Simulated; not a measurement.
**Scatterers in a Na chain started as a zigzag**

Aim: how strongly do single defects scatter electrons in this chain?

Program: an electronic-structure code. Level of theory: DFT PBE, plane waves, PAW; relaxation of a chain's period, in the first sound run; inputs show where later runs differ. Results are calculated unless marked as measured.

This is a report of a sequence of runs, with most program output left out.

## (1) Starting point

The cell holds 2 atoms: 2 Na. Its edges and angles: a = 9.000 Å, b = 7.500 Å, c = 5.570 Å, α = 90.0°, β = 90.0°, γ = 90.0°. Vacuum lies along a and b. The structure's axis is c.

## (2) Relaxing the period

Band widths follow the bond lengths, so the chain is relaxed first. The atoms and the third cell vector are free; the box across stays fixed as vacuum. Moments are seeded so that a magnetic state can form if it lies lower. A Fermi-Dirac smearing is set since the result may be a metal. The pressure printed is a third of the stress's trace over the whole box, vacuum included; only the stress along the axis is relaxed.

Contents of input.yaml:

```yaml
crystal:
  lattice:
    - [9.0, 0.0, 0.0]
    - [0.0, 7.5, 0.0]
    - [0.0, 0.0, 5.5696334158]
  atoms:
    - { symbol: Na, position: [0.417738149, 0.5, 0.0], spin: 0.5 }
    - { symbol: Na, position: [0.582261851, 0.5, 0.5], spin: 0.5 }
magnetization:
  spin_polarized: true
kpoints:
  mp_grid: { grid: [1, 1, 15] }
scf:
  occupations: { method: fermi_dirac, width: 0.05 }
hamiltonian:
  xc: pbe
relax:
  cell: { fix: [a, b, alpha, beta, gamma] }
  max_steps: 60
```

Command:

```console
$ dft run input.yaml --threads 4 --pin off --max-ram 8192MiB --backend cpu --events-out ev --progress --plain --runs-dir out
```

Run time: 5.6 s. Hardware: 4 threads of AMD EPYC 9R45, shared host; peak memory 0.61 GiB; 20 s of CPU time.

The steps of the relaxation:

| step | energy less that of the first step (eV) | largest force component (eV/Å) | pressure (GPa) | volume (Å³) |
| --- | --- | --- | --- | --- |
| 1 | 0.0000 | 0.2030 | -0.07 | 375.95 |
| 2 | -0.0192 | 0.1751 | -0.10 | 374.39 |
| 3 | -0.0657 | 0.0527 | -0.23 | 367.99 |
| 4 | -0.0949 | 0.0051 | -0.30 | 349.19 |
| 5 | -0.1153 | 0.0270 | -0.32 | 331.00 |
| 6 | -0.1290 | 0.0220 | -0.31 | 312.69 |
| 7 | -0.1314 | 0.0015 | -0.28 | 304.32 |
| 8* | -0.1308 | 0.0017 | -0.28 | 304.32 |

Relaxation steps marked * repeat the geometry before them on a plane-wave basis chosen anew for their cell, so energy and pressure can jump there.

Forces are held to the 8 operations that the run works with; a distortion that breaks them can't arise in this run.

| cell as run | before | after | change |
| --- | --- | --- | --- |
| c (Å) | 5.570 | 4.509 | -19.1 % |

The atoms that moved most (Å, along periodic axes as changes of fractional coordinates times the final cell, across vacuum about the mean position):

| atom | dx | dy | dz | length |
| --- | --- | --- | --- | --- |
| Na1 | -0.529 | 0.000 | 0.000 | 0.529 |
| Na2 | 0.529 | 0.000 | 0.000 | 0.529 |

The relaxed structure:

```xyz
2
Lattice="9.0000 0.0000 0.0000 0.0000 7.5000 0.0000 0.0000 0.0000 4.5085" Properties=species:S:1:pos:R:3
Na    3.2307    3.7500    0.0000
Na    5.7693    3.7500    2.2543
```

Numbers from this step:

```yaml
energy_at_zero_smearing: -2971.9873 eV
cell_length_along_the_wire: 4.509 Å
```

The cell's length comes to 4.509 Å with no moment. That is -19 % against the start, more than a small adjustment.

## (3) Bands of the perfect wire

This step: DFT PBE, plane waves, PAW; channels and complex bands of a perfect chain.

At the relaxed period the Bloch states of the perfect chain are found at each energy: those that move forward count the open channels, and those that decay describe how a disturbance dies away inside the wire itself. An energy step of 0.035 eV is under the 0.039 eV that the program asks for its thermal average at 300 K.

Contents of input.yaml:

```yaml
crystal:
  lattice:
    - [9.0, 0.0, 0.0]
    - [0.0, 7.5, 0.0]
    - [0.0, 0.0, 4.5085091752]
  atoms:
    - { symbol: Na, position: [0.358966218, 0.5, 0.0] }
    - { symbol: Na, position: [0.641033782, 0.5, 0.5] }
kpoints:
  mp_grid: { grid: [1, 1, 18] }
scf:
  occupations: { method: fermi_dirac, width: 0.05 }
hamiltonian:
  xc: pbe
output:
  transmission:
    e_range: [-2, 2]
    de: 0.035
    kmesh: [1, 1]
    reduced_basis: true
    leads: [[0, 0]]
```

It took 6 s on 4 threads; peak memory 0.6 GiB.

Numbers from this step:

* energy at zero smearing: -2971.9785 eV
* channels at the energy nearest the Fermi level, one spin: 1
* conductance of the lead as this run defines it: 1.000 G₀
* band gap: 0 eV

The open channels of the lead, one spin by energy, zero at the Fermi level:

| energy (eV) | open channels of the lead, one spin |
| --- | --- |
| -2.00 | 0 |
| -1.90 | 0 |
| -1.79 | 1 |
| -1.69 | 1 |
| -1.58 | 1 |
| -1.48 | 1 |
| -1.37 | 1 |
| -1.23 | 1 |
| -1.12 | 1 |
| -1.02 | 1 |
| -0.92 | 1 |
| -0.81 | 1 |
| -0.70 | 1 |
| -0.60 | 1 |
| -0.49 | 1 |
| -0.39 | 1 |
| -0.28 | 1 |
| -0.18 | 1 |
| -0.07 | 1 |
| -0.01 | 1 |
| 0.07 | 1 |
| 0.17 | 1 |
| 0.28 | 2 |
| 0.38 | 2 |
| 0.48 | 2 |
| 0.59 | 2 |
| 0.69 | 2 |
| 0.80 | 2 |
| 0.91 | 3 |
| 1.01 | 3 |
| 1.11 | 3 |
| 1.22 | 3 |
| 1.36 | 4 |
| 1.47 | 4 |
| 1.57 | 4 |
| 1.68 | 4 |
| 1.78 | 4 |
| 1.89 | 4 |
| 1.99 | 4 |

The slowest values at each energy, most degenerate partners merged, listed up to 1.5 1/Å. The Im kz of the slowest decaying states by energy, zero at the Fermi level:

| energy (eV) | decay 1 (Å⁻¹) | decay 2 (Å⁻¹) | decay 3 (Å⁻¹) | decay 4 (Å⁻¹) |
| --- | --- | --- | --- | --- |
| -2.0000 | 0.190 | 0.754 | 0.876 | 0.945 |
| -1.7550 | 0.712 | 0.838 | 0.909 | 1.01 |
| -1.5100 | 0.667 | 0.797 | 0.871 | 0.980 |
| -1.2650 | 0.618 | 0.755 | 0.831 | 0.948 |
| -0.9850 | 0.557 | 0.704 | 0.784 | 0.909 |
| -0.7400 | 0.497 | 0.655 | 0.740 | 0.873 |
| -0.4950 | 0.429 | 0.603 | 0.693 | 0.836 |
| -0.2500 | 0.347 | 0.546 | 0.643 | 0.798 |
| -0.0050 | 0.239 | 0.482 | 0.589 | 0.757 |
| 0.2400 | 0.408 | 0.529 | 0.714 | 0.901 |
| 0.4850 | 0.316 | 0.461 | 0.668 | 0.863 |
| 0.7650 | 0.156 | 0.369 | 0.611 | 0.818 |
| 1.0100 | 0.263 | 0.557 | 0.776 | 0.868 |
| 1.2550 | 0.0485 | 0.496 | 0.732 | 0.830 |
| 1.5000 | 0.427 | 0.685 | 0.790 | 0.819 |
| 1.7450 | 0.344 | 0.634 | 0.748 | 0.779 |

By hand: the program gives 1.1482 × 10^14 S/m² over the cell's cross-section of 67.50 Å² = 6.750 × 10^-19 m², so one cell conducts 7.750 × 10^-5 S. Divided by G0 = 2e²/h = 7.748 × 10^-5 S this is 1.00 G0, a resistance of 12.9 kΩ.

At the computed energy nearest the Fermi level there are 1 channel a spin, and the thermal average gives 1.00 G₀.

## (4) Relaxing the junction, 13 atoms

This step: DFT PBE, plane waves, PAW; relaxation of a junction in a chain, ends held.

System of this step: Na chain started as a zigzag, N placed at the side, top site. The cell holds 13 atoms: 12 Na and 1 N. Cell: a = 9.000 Å, b = 7.500 Å, c = 27.051 Å, α = 90.0°, β = 90.0°, γ = 90.0°. Regions: held atoms, 12 atoms (12 Na); free atoms, 1 atom (1 N). Vacuum lies along a and b. The structure's axis is c.

1 atom at the defect is free to relax, while 12 stay where the perfect chain has them, so that the ends still repeat as a lead.

Contents of input.yaml:

```yaml
crystal:
  lattice:
    - [9.0, 0.0, 0.0]
    - [0.0, 7.5, 0.0]
    - [0.0, 0.0, 27.0510550513]
  atoms:
    - { symbol: Na, position: [0.358966218, 0.5, 0.0] }
    - { symbol: Na, position: [0.641033782, 0.5, 0.083333333] }
    - { symbol: Na, position: [0.358966218, 0.5, 0.166666667] }
    - { symbol: Na, position: [0.641033782, 0.5, 0.25] }
    - { symbol: Na, position: [0.358966218, 0.5, 0.333333333] }
    - { symbol: Na, position: [0.641033782, 0.5, 0.416666667] }
    - { symbol: Na, position: [0.358966218, 0.5, 0.5] }
    - { symbol: Na, position: [0.641033782, 0.5, 0.583333333] }
    - { symbol: Na, position: [0.358966218, 0.5, 0.666666667] }
    - { symbol: Na, position: [0.641033782, 0.5, 0.75] }
    - { symbol: Na, position: [0.358966218, 0.5, 0.833333333] }
    - { symbol: Na, position: [0.641033782, 0.5, 0.916666667] }
    - { symbol: "N", position: [0.358966218, 0.80652, 0.5], spin: 0.3 }
magnetization:
  spin_polarized: true
kpoints:
  mp_grid: { grid: [1, 1, 3] }
scf:
  occupations: { method: fermi_dirac, width: 0.05 }
hamiltonian:
  xc: pbe
relax:
  constraints: [{ sites: [0, 1, 2, 3, 4, 5, 6, 7, 8, 9, 10, 11] }]
  f_tol: 0.03
  max_steps: 40
```

It took 2 min on 4 threads; peak memory 2.5 GiB.

The steps of the relaxation:

| step | energy less that of the first step (eV) | largest force component (eV/Å) |
| --- | --- | --- |
| 1 | 0.0000 | 0.0555 |
| 2 | -0.0021 | 0.0429 |
| 3 | -0.0108 | 0.1308 |
| 4 | -0.0232 | 0.2402 |
| 5 | -0.0473 | 0.3036 |
| 6 | -0.0910 | 0.3269 |
| 7 | -0.1601 | 0.3111 |
| 8 | -0.2621 | 0.4882 |
| 9 | -0.3897 | 0.6603 |
| 10 | -0.5478 | 0.7408 |
| 11 | -0.7222 | 0.7637 |
| 12 | -0.9077 | 0.8158 |
| 13 | -1.0918 | 0.8429 |
| 14 | -1.2778 | 0.8143 |
| 15 | -1.4561 | 0.7624 |
| 16 | -1.6139 | 0.6323 |
| 17 | -1.7328 | 0.4572 |
| 18 | -1.8104 | 0.2789 |
| 19 | -1.8519 | 0.1262 |
| 20 | -1.8639 | 0.0102 |
| 21 | -1.8639 | 0.0103 |

The run keeps the 2 symmetry operations that it works with, so distortions that break them were not tested.

The atoms that moved most (Å):

| atom | dx | dy | dz | length |
| --- | --- | --- | --- | --- |
| N13 | 2.231 | -2.283 | 0.000 | 3.192 |

Final coordinates:

```xyz
13
Lattice="9.0000 0.0000 0.0000 0.0000 7.5000 0.0000 0.0000 0.0000 27.0511" Properties=species:S:1:pos:R:3
Na    3.2307    3.7500    0.0000
Na    5.7693    3.7500    2.2543
Na    3.2307    3.7500    4.5085
Na    5.7693    3.7500    6.7628
Na    3.2307    3.7500    9.0170
Na    5.7693    3.7500   11.2713
Na    3.2307    3.7500   13.5255
Na    5.7693    3.7500   15.7798
Na    3.2307    3.7500   18.0340
Na    5.7693    3.7500   20.2883
Na    3.2307    3.7500   22.5425
Na    5.7693    3.7500   24.7968
N     5.4614    3.7660   13.5255
```

Numbers from this step:

- energy at zero smearing: -18213.5565 eV
- total moment: 1.043 μB
- absolute moment: 1.487 μB

Site moment by atom:

| atom | site moment (μB) |
| --- | --- |
| Na1 | -0.001 |
| Na2 | -0.004 |
| Na3 | -0.002 |
| Na4 | -0.005 |
| Na5 | 0.003 |
| Na6 | -0.001 |
| Na7 | -0.005 |
| Na8 | -0.001 |
| Na9 | 0.003 |
| Na10 | -0.005 |
| Na11 | -0.002 |
| Na12 | -0.004 |
| N13 | 0.885 |

The largest force component on a free atom ends at 0.010 eV/Å, under the limit of 0.03. N ends nearest to Na at 2.23 Å, Na at 2.28 Å and Na at 2.28 Å; its sphere holds +0.88 μB.

## (5) The open system

This step: DFT PBE, plane waves, PAW; transmission of a junction in a chain.

The cell is now read as a scatterer between two semi-infinite leads, named by two sites one period apart. The scattering states in its self-consistent potential are matched to the leads' states at each energy. One point across is taken, as for a wire in vacuum.

input.yaml, as its differences from that of step 4:

```diff
@@ -18,3 +18,3 @@
     - { symbol: Na, position: [0.641033782, 0.5, 0.916666667] }
-    - { symbol: "N", position: [0.358966218, 0.80652, 0.5], spin: 0.3 }
+    - { symbol: "N", position: [0.6068267712, 0.5021318395, 0.5], spin: 0.88 }
 magnetization:
@@ -22,3 +22,3 @@
 kpoints:
-  mp_grid: { grid: [1, 1, 3] }
+  mp_grid: { grid: [1, 1, 5] }
 scf:
@@ -27,5 +27,13 @@
   xc: pbe
-relax:
-  constraints: [{ sites: [0, 1, 2, 3, 4, 5, 6, 7, 8, 9, 10, 11] }]
-  f_tol: 0.03
-  max_steps: 40
+output:
+  transmission:
+    e_range: [-2, 2]
+    de: 0.035
+    kmesh: [1, 1]
+    reduced_basis: true
+    leads: [[10, 0]]
+  dos: { projected: true, e_range: [-4, 3] }
+  write_potential: true
+  write_density: true
+  volumetric_format: npy
+  elf: true
```

It took 47 s on 4 threads; peak memory 2.9 GiB; 2.9 min of CPU time.

Numbers from this step:

| Item | Value |
| --- | --- |
| energy at zero smearing | -18213.5542 eV |
| total moment | 1.057 μB |
| absolute moment | 1.484 μB |
| transmission at the energy nearest the Fermi level, spin up | 0.2551 |
| transmission at the energy nearest the Fermi level, spin down | 0.1489 |
| channels at the energy nearest the Fermi level, spin up | 1 |
| channels at the energy nearest the Fermi level, spin down | 1 |
| step of the lead's Hamiltonian | 64 meV |
| conductance of the junction | 0.3713 G₀ |

The transmission by energy, zero at the Fermi level:

| energy (eV) | spin up | spin down |
| --- | --- | --- |
| -2.000 | 0 | 0 |
| -1.790 | 0.0104 | 6.4e-4 |
| -1.615 | 0.506 | 0.00682 |
| -1.545 | 0.998 | 0.0133 |
| -1.405 | 0.638 | 0.0425 |
| -1.230 | 1.000 | 0.146 |
| -1.195 | 0.140 | 0.184 |
| -0.985 | 0.172 | 0.561 |
| -0.810 | 0.213 | 0.832 |
| -0.600 | 0.257 | 0.221 |
| -0.390 | 0.307 | 0.269 |
| -0.215 | 0.354 | 0.413 |
| -0.005 | 0.255 | 0.149 |
| 0.205 | 0.581 | 0.649 |
| 0.415 | 0.703 | 0.769 |
| 0.590 | 0.821 | 0.871 |
| 0.800 | 0.950 | 0.981 |
| 1.010 | 1.05 | 1.07 |
| 1.080 | 1.06 | 1.06 |
| 1.185 | 6.7e-4 | 7.2e-5 |
| 1.395 | 1.05 | 1.08 |
| 1.500 | 1.08 | 1.10 |
| 1.605 | 1.13 | 1.17 |
| 1.815 | 1.17 | 1.20 |
| 1.920 | 1.18 | 1.21 |
| 1.955 | 1.17 | 1.21 |

Table of open channels of the lead by energy, zero at the Fermi level:

| energy (eV) | spin up | spin down |
| --- | --- | --- |
| -2.00 | 0 | 0 |
| -1.90 | 0 | 0 |
| -1.79 | 1 | 1 |
| -1.69 | 1 | 1 |
| -1.58 | 1 | 1 |
| -1.48 | 1 | 1 |
| -1.37 | 1 | 1 |
| -1.23 | 1 | 1 |
| -1.12 | 1 | 1 |
| -1.02 | 1 | 1 |
| -0.92 | 1 | 1 |
| -0.81 | 1 | 1 |
| -0.70 | 1 | 1 |
| -0.60 | 1 | 1 |
| -0.49 | 1 | 1 |
| -0.39 | 1 | 1 |
| -0.28 | 1 | 1 |
| -0.18 | 1 | 1 |
| -0.07 | 1 | 1 |
| -0.01 | 1 | 1 |
| 0.07 | 1 | 1 |
| 0.17 | 1 | 1 |
| 0.28 | 2 | 2 |
| 0.38 | 2 | 2 |
| 0.48 | 2 | 2 |
| 0.59 | 2 | 2 |
| 0.69 | 2 | 2 |
| 0.80 | 2 | 2 |
| 0.91 | 3 | 3 |
| 1.01 | 3 | 3 |
| 1.11 | 3 | 3 |
| 1.22 | 3 | 3 |
| 1.36 | 4 | 4 |
| 1.47 | 4 | 4 |
| 1.57 | 4 | 2 |
| 1.68 | 4 | 4 |
| 1.78 | 4 | 4 |
| 1.89 | 4 | 4 |
| 1.99 | 3 | 4 |

Projected DOS an atom over height of the atomic layer and energy from the Fermi level. Layers: Na Na Na Na Na Na NaN Na Na Na Na Na (hydrogen named only where alone); broadened by a Gaussian of 0.15 eV, since few k-points sample the long cell.

Values in states/eV, 22 rows by 12 columns, each cell a mean:
```
0.17 0.32 0.24 0.20 0.40 0.44 0.30 0.44 0.40 0.20 0.24 0.32
0.16 0.24 0.16 0.19 0.42 0.51 0.37 0.51 0.42 0.19 0.16 0.24
0.61 0.32 0.19 0.53 0.62 0.45 0.75 0.45 0.62 0.53 0.19 0.32
0.74 0.75 0.86 0.93 0.54 0.30 1.55 0.30 0.54 0.93 0.86 0.75
0.90 1.26 1.16 1.14 0.47 0.29 0.99 0.29 0.47 1.14 1.16 1.26
0.58 0.73 0.51 0.61 0.25 0.21 0.47 0.21 0.25 0.61 0.51 0.73
0.44 0.11 0.39 0.15 0.38 0.24 0.47 0.24 0.38 0.15 0.39 0.11
0.42 0.16 0.40 0.17 0.42 0.27 0.87 0.27 0.42 0.17 0.40 0.16
0.19 0.39 0.29 0.24 0.46 0.20 1.28 0.20 0.46 0.24 0.29 0.39
0.24 0.47 0.37 0.27 0.60 0.32 1.09 0.32 0.60 0.27 0.37 0.47
0.56 0.41 0.28 0.51 0.69 0.33 1.52 0.33 0.69 0.51 0.28 0.41
0.59 0.48 0.52 0.80 0.80 0.36 1.33 0.36 0.80 0.80 0.52 0.48
0.74 0.86 1.06 0.99 0.66 0.32 1.07 0.32 0.66 0.99 1.06 0.86
0.76 0.73 0.63 0.44 0.23 0.09 1.30 0.09 0.23 0.44 0.63 0.73
0.10 0.09 0.07 0.04 0.02 0.01 0.39 0.01 0.02 0.04 0.07 0.09
0.00 0.00 0.00 0.00 0.00 0.00 0.01 0.00 0.00 0.00 0.00 0.00
0.00 0.00 0.00 0.00 0.00 0.00 0.00 0.00 0.00 0.00 0.00 0.00
0.00 0.00 0.00 0.00 0.00 0.00 0.00 0.00 0.00 0.00 0.00 0.00
0.00 0.00 0.00 0.00 0.00 0.00 0.00 0.00 0.00 0.00 0.00 0.00
0.00 0.00 0.00 0.00 0.00 0.00 0.00 0.00 0.00 0.00 0.00 0.00
0.00 0.00 0.00 0.00 0.00 0.00 0.00 0.00 0.00 0.00 0.00 0.00
0.00 0.00 0.00 0.00 0.00 0.00 0.00 0.00 0.00 0.00 0.00 0.00
```
Columns: height of the atomic layer (Å) from 0 to 24.8; rows upwards: energy from the Fermi level (eV) from -3.98 to 1.47.

Spin density in the ca plane at fractional y = 0.500, with atoms of Na and N within 0.2 Å of it.

Values in e/Å³, 13 rows by 16 columns, each cell a mean:
```
0.00 0.00 0.00 0.00 0.00 0.00 0.00 0.00 0.00 0.00 0.00 0.00 0.00 0.00 0.00 0.00
0.00 0.00 0.00 0.00 0.00 0.00 0.00 0.00 0.00 0.00 0.00 0.00 0.00 0.00 0.00 0.00
0.00 0.00 0.00 0.00 0.00 0.00 0.00 0.00 0.00 0.00 0.00 0.00 0.00 0.00 0.00 0.00
0.00 0.00 0.00 0.00 0.00 0.00 0.00 0.00 0.01 0.00 0.00 0.00 0.00 0.00 0.00 0.00
0.00 0.00 0.00 0.00 0.00 0.00 0.00 0.06 0.17 0.00 0.00 0.00 0.00 0.00 0.00 0.00
0.00 0.00 0.00 0.00 0.00 0.00 0.00 0.06 0.16 0.00 0.00 0.00 0.00 0.00 0.00 0.00
0.00 0.00 0.00 0.00 0.00 0.00 0.00 0.00 0.01 0.00 0.00 0.00 0.00 0.00 0.00 0.00
0.00 0.00 0.00 0.00 0.00 0.00 0.00 0.00 0.00 0.00 0.00 0.00 0.00 0.00 0.00 0.00
0.00 0.00 0.00 0.00 0.00 0.00 0.00 0.00 0.00 0.00 0.00 0.00 0.00 0.00 0.00 0.00
0.00 0.00 0.00 0.00 0.00 0.00 0.00 0.00 0.00 0.00 0.00 0.00 0.00 0.00 0.00 0.00
0.00 0.00 0.00 0.00 0.00 0.00 0.00 0.00 0.00 0.00 0.00 0.00 0.00 0.00 0.00 0.00
0.00 0.00 0.00 0.00 0.00 0.00 0.00 0.00 0.00 0.00 0.00 0.00 0.00 0.00 0.00 0.00
0.00 0.00 0.00 0.00 0.00 0.00 0.00 0.00 0.00 0.00 0.00 0.00 0.00 0.00 0.00 0.00
```
Columns run along c (16.0 Å, from fractional 0.20 to 0.80 of the cell), rows up along a (9.0 Å). Atoms in or near the plane, at fractional coordinates: Na at (0.25, 0.64), Na at (0.33, 0.36), Na at (0.42, 0.64), Na at (0.50, 0.36), Na at (0.58, 0.64), Na at (0.67, 0.36), Na at (0.75, 0.64), N at (0.50, 0.61).

ELF in the ca plane at fractional y = 0.500, with atoms of Na and N within 0.2 Å of it. It is the smooth field of the valence electrons, not physical close to the nuclei.

Values, 13 rows by 16 columns, each cell a mean:
```
0.27 0.18 0.24 0.43 0.47 0.19 0.03 0.01 0.01 0.02 0.10 0.38 0.49 0.30 0.19 0.22
0.39 0.23 0.37 0.58 0.57 0.20 0.09 0.13 0.14 0.10 0.11 0.44 0.62 0.46 0.25 0.30
0.22 0.04 0.23 0.75 0.48 0.04 0.06 0.41 0.46 0.18 0.03 0.22 0.76 0.47 0.06 0.08
0.12 0.40 0.12 0.80 0.33 0.29 0.24 0.63 0.78 0.24 0.40 0.11 0.80 0.33 0.30 0.23
0.23 0.45 0.22 0.84 0.34 0.42 0.35 0.71 0.73 0.38 0.45 0.20 0.85 0.33 0.43 0.39
0.22 0.38 0.24 0.87 0.52 0.28 0.25 0.76 0.74 0.36 0.38 0.24 0.87 0.52 0.28 0.22
0.47 0.28 0.46 0.19 0.33 0.26 0.22 0.47 0.46 0.36 0.15 0.40 0.18 0.37 0.35 0.41
0.30 0.83 0.28 0.45 0.24 0.60 0.35 0.24 0.38 0.18 0.63 0.25 0.46 0.22 0.71 0.60
0.18 0.74 0.18 0.47 0.31 0.57 0.36 0.35 0.46 0.14 0.73 0.20 0.47 0.29 0.56 0.44
0.20 0.57 0.18 0.21 0.12 0.69 0.45 0.11 0.22 0.18 0.78 0.25 0.22 0.10 0.49 0.41
0.35 0.34 0.36 0.18 0.42 0.80 0.51 0.10 0.05 0.32 0.74 0.64 0.20 0.28 0.36 0.38
0.33 0.16 0.35 0.65 0.79 0.62 0.24 0.08 0.06 0.15 0.46 0.77 0.72 0.48 0.19 0.23
0.23 0.11 0.22 0.51 0.59 0.27 0.04 0.00 0.00 0.02 0.15 0.49 0.59 0.33 0.13 0.16
```
Columns run along c (16.0 Å, from fractional 0.20 to 0.80 of the cell), rows up along a (9.0 Å). Atoms in or near the plane, at fractional coordinates: Na at (0.25, 0.64), Na at (0.33, 0.36), Na at (0.42, 0.64), Na at (0.50, 0.36), Na at (0.58, 0.64), Na at (0.67, 0.36), Na at (0.75, 0.64), N at (0.50, 0.61).

Valence density in the ca plane at fractional y = 0.500, with atoms of Na and N within 0.2 Å of it. It is the smooth field of the valence electrons, not physical close to the nuclei.

Ten steps, logarithmic in the rise over the least value, from '0' (0 e/Å³) to '9' (18 e/Å³), each cell a mean:
```
00000000000000000000000000000000000000000000
00000000000000000000000000000000000000000000
00000000000000000000000000000000000000000000
00000000000000000000000000000000000000000000
00000000000000000000000000000000000000000000
00000000000000000000000000000000000000000000
00144200000000134300112210024310000000024420
01588510000000378721244421268840000000158851
01699710000000489831356642389950000000169961
01477410000000267622466642257730000000147741
00122100000000023211345431113210000000012210
00000000000000000001123211000000000000000000
00000000011000000000112110000000001100000000
00000000255310000000145410000000035520000000
10000001589720000000379830000000169851000000
10000001599720000000389840000000279951000000
00000000266410000000156510000000146630000000
00000000011100000000011100000000011100000000
00000000000000000000000000000000000000000000
00000000000000000000000000000000000000000000
00000000000000000000000000000000000000000000
00000000000000000000000000000000000000000000
00000000000000000000000000000000000000000000
00000000000000000000000000000000000000000000
```
Columns run along c (16.0 Å, from fractional 0.20 to 0.80 of the cell), rows up along a (9.0 Å). Atoms in or near the plane, at fractional coordinates: Na at (0.25, 0.64), Na at (0.33, 0.36), Na at (0.42, 0.64), Na at (0.50, 0.36), Na at (0.58, 0.64), Na at (0.67, 0.36), Na at (0.75, 0.64), N at (0.50, 0.61).

By hand: the program gives 4.2620 × 10^13 S/m² over the cell's cross-section of 67.50 Å² = 6.750 × 10^-19 m², so one cell conducts 2.877 × 10^-5 S. Divided by G0 = 2e²/h = 7.748 × 10^-5 S this is 0.371 G0, a resistance of 34.8 kΩ.

The conductance is 0.371 G₀, with 1 spin-up and 1 spin-down channels open in the lead; the transmission at the nearest energy alone would give 0.202 G₀, so T(E) varies within the thermal window. The lead's Hamiltonian steps by 64.0 meV, which the program calls too much for a lead. The largest term of the program's error estimate is 168 %.

(Continued in part 2 of 2.)

[Logs are printed without paths, hosts, clocks, repeated set-up lines and the standing remarks that a program may print on its own settings, such as how far it seeks lower states.]

[Hosts, paths, dates, database ids (printed as entryN), source tags and the programs' standing remarks are cut or masked in the printed files.]
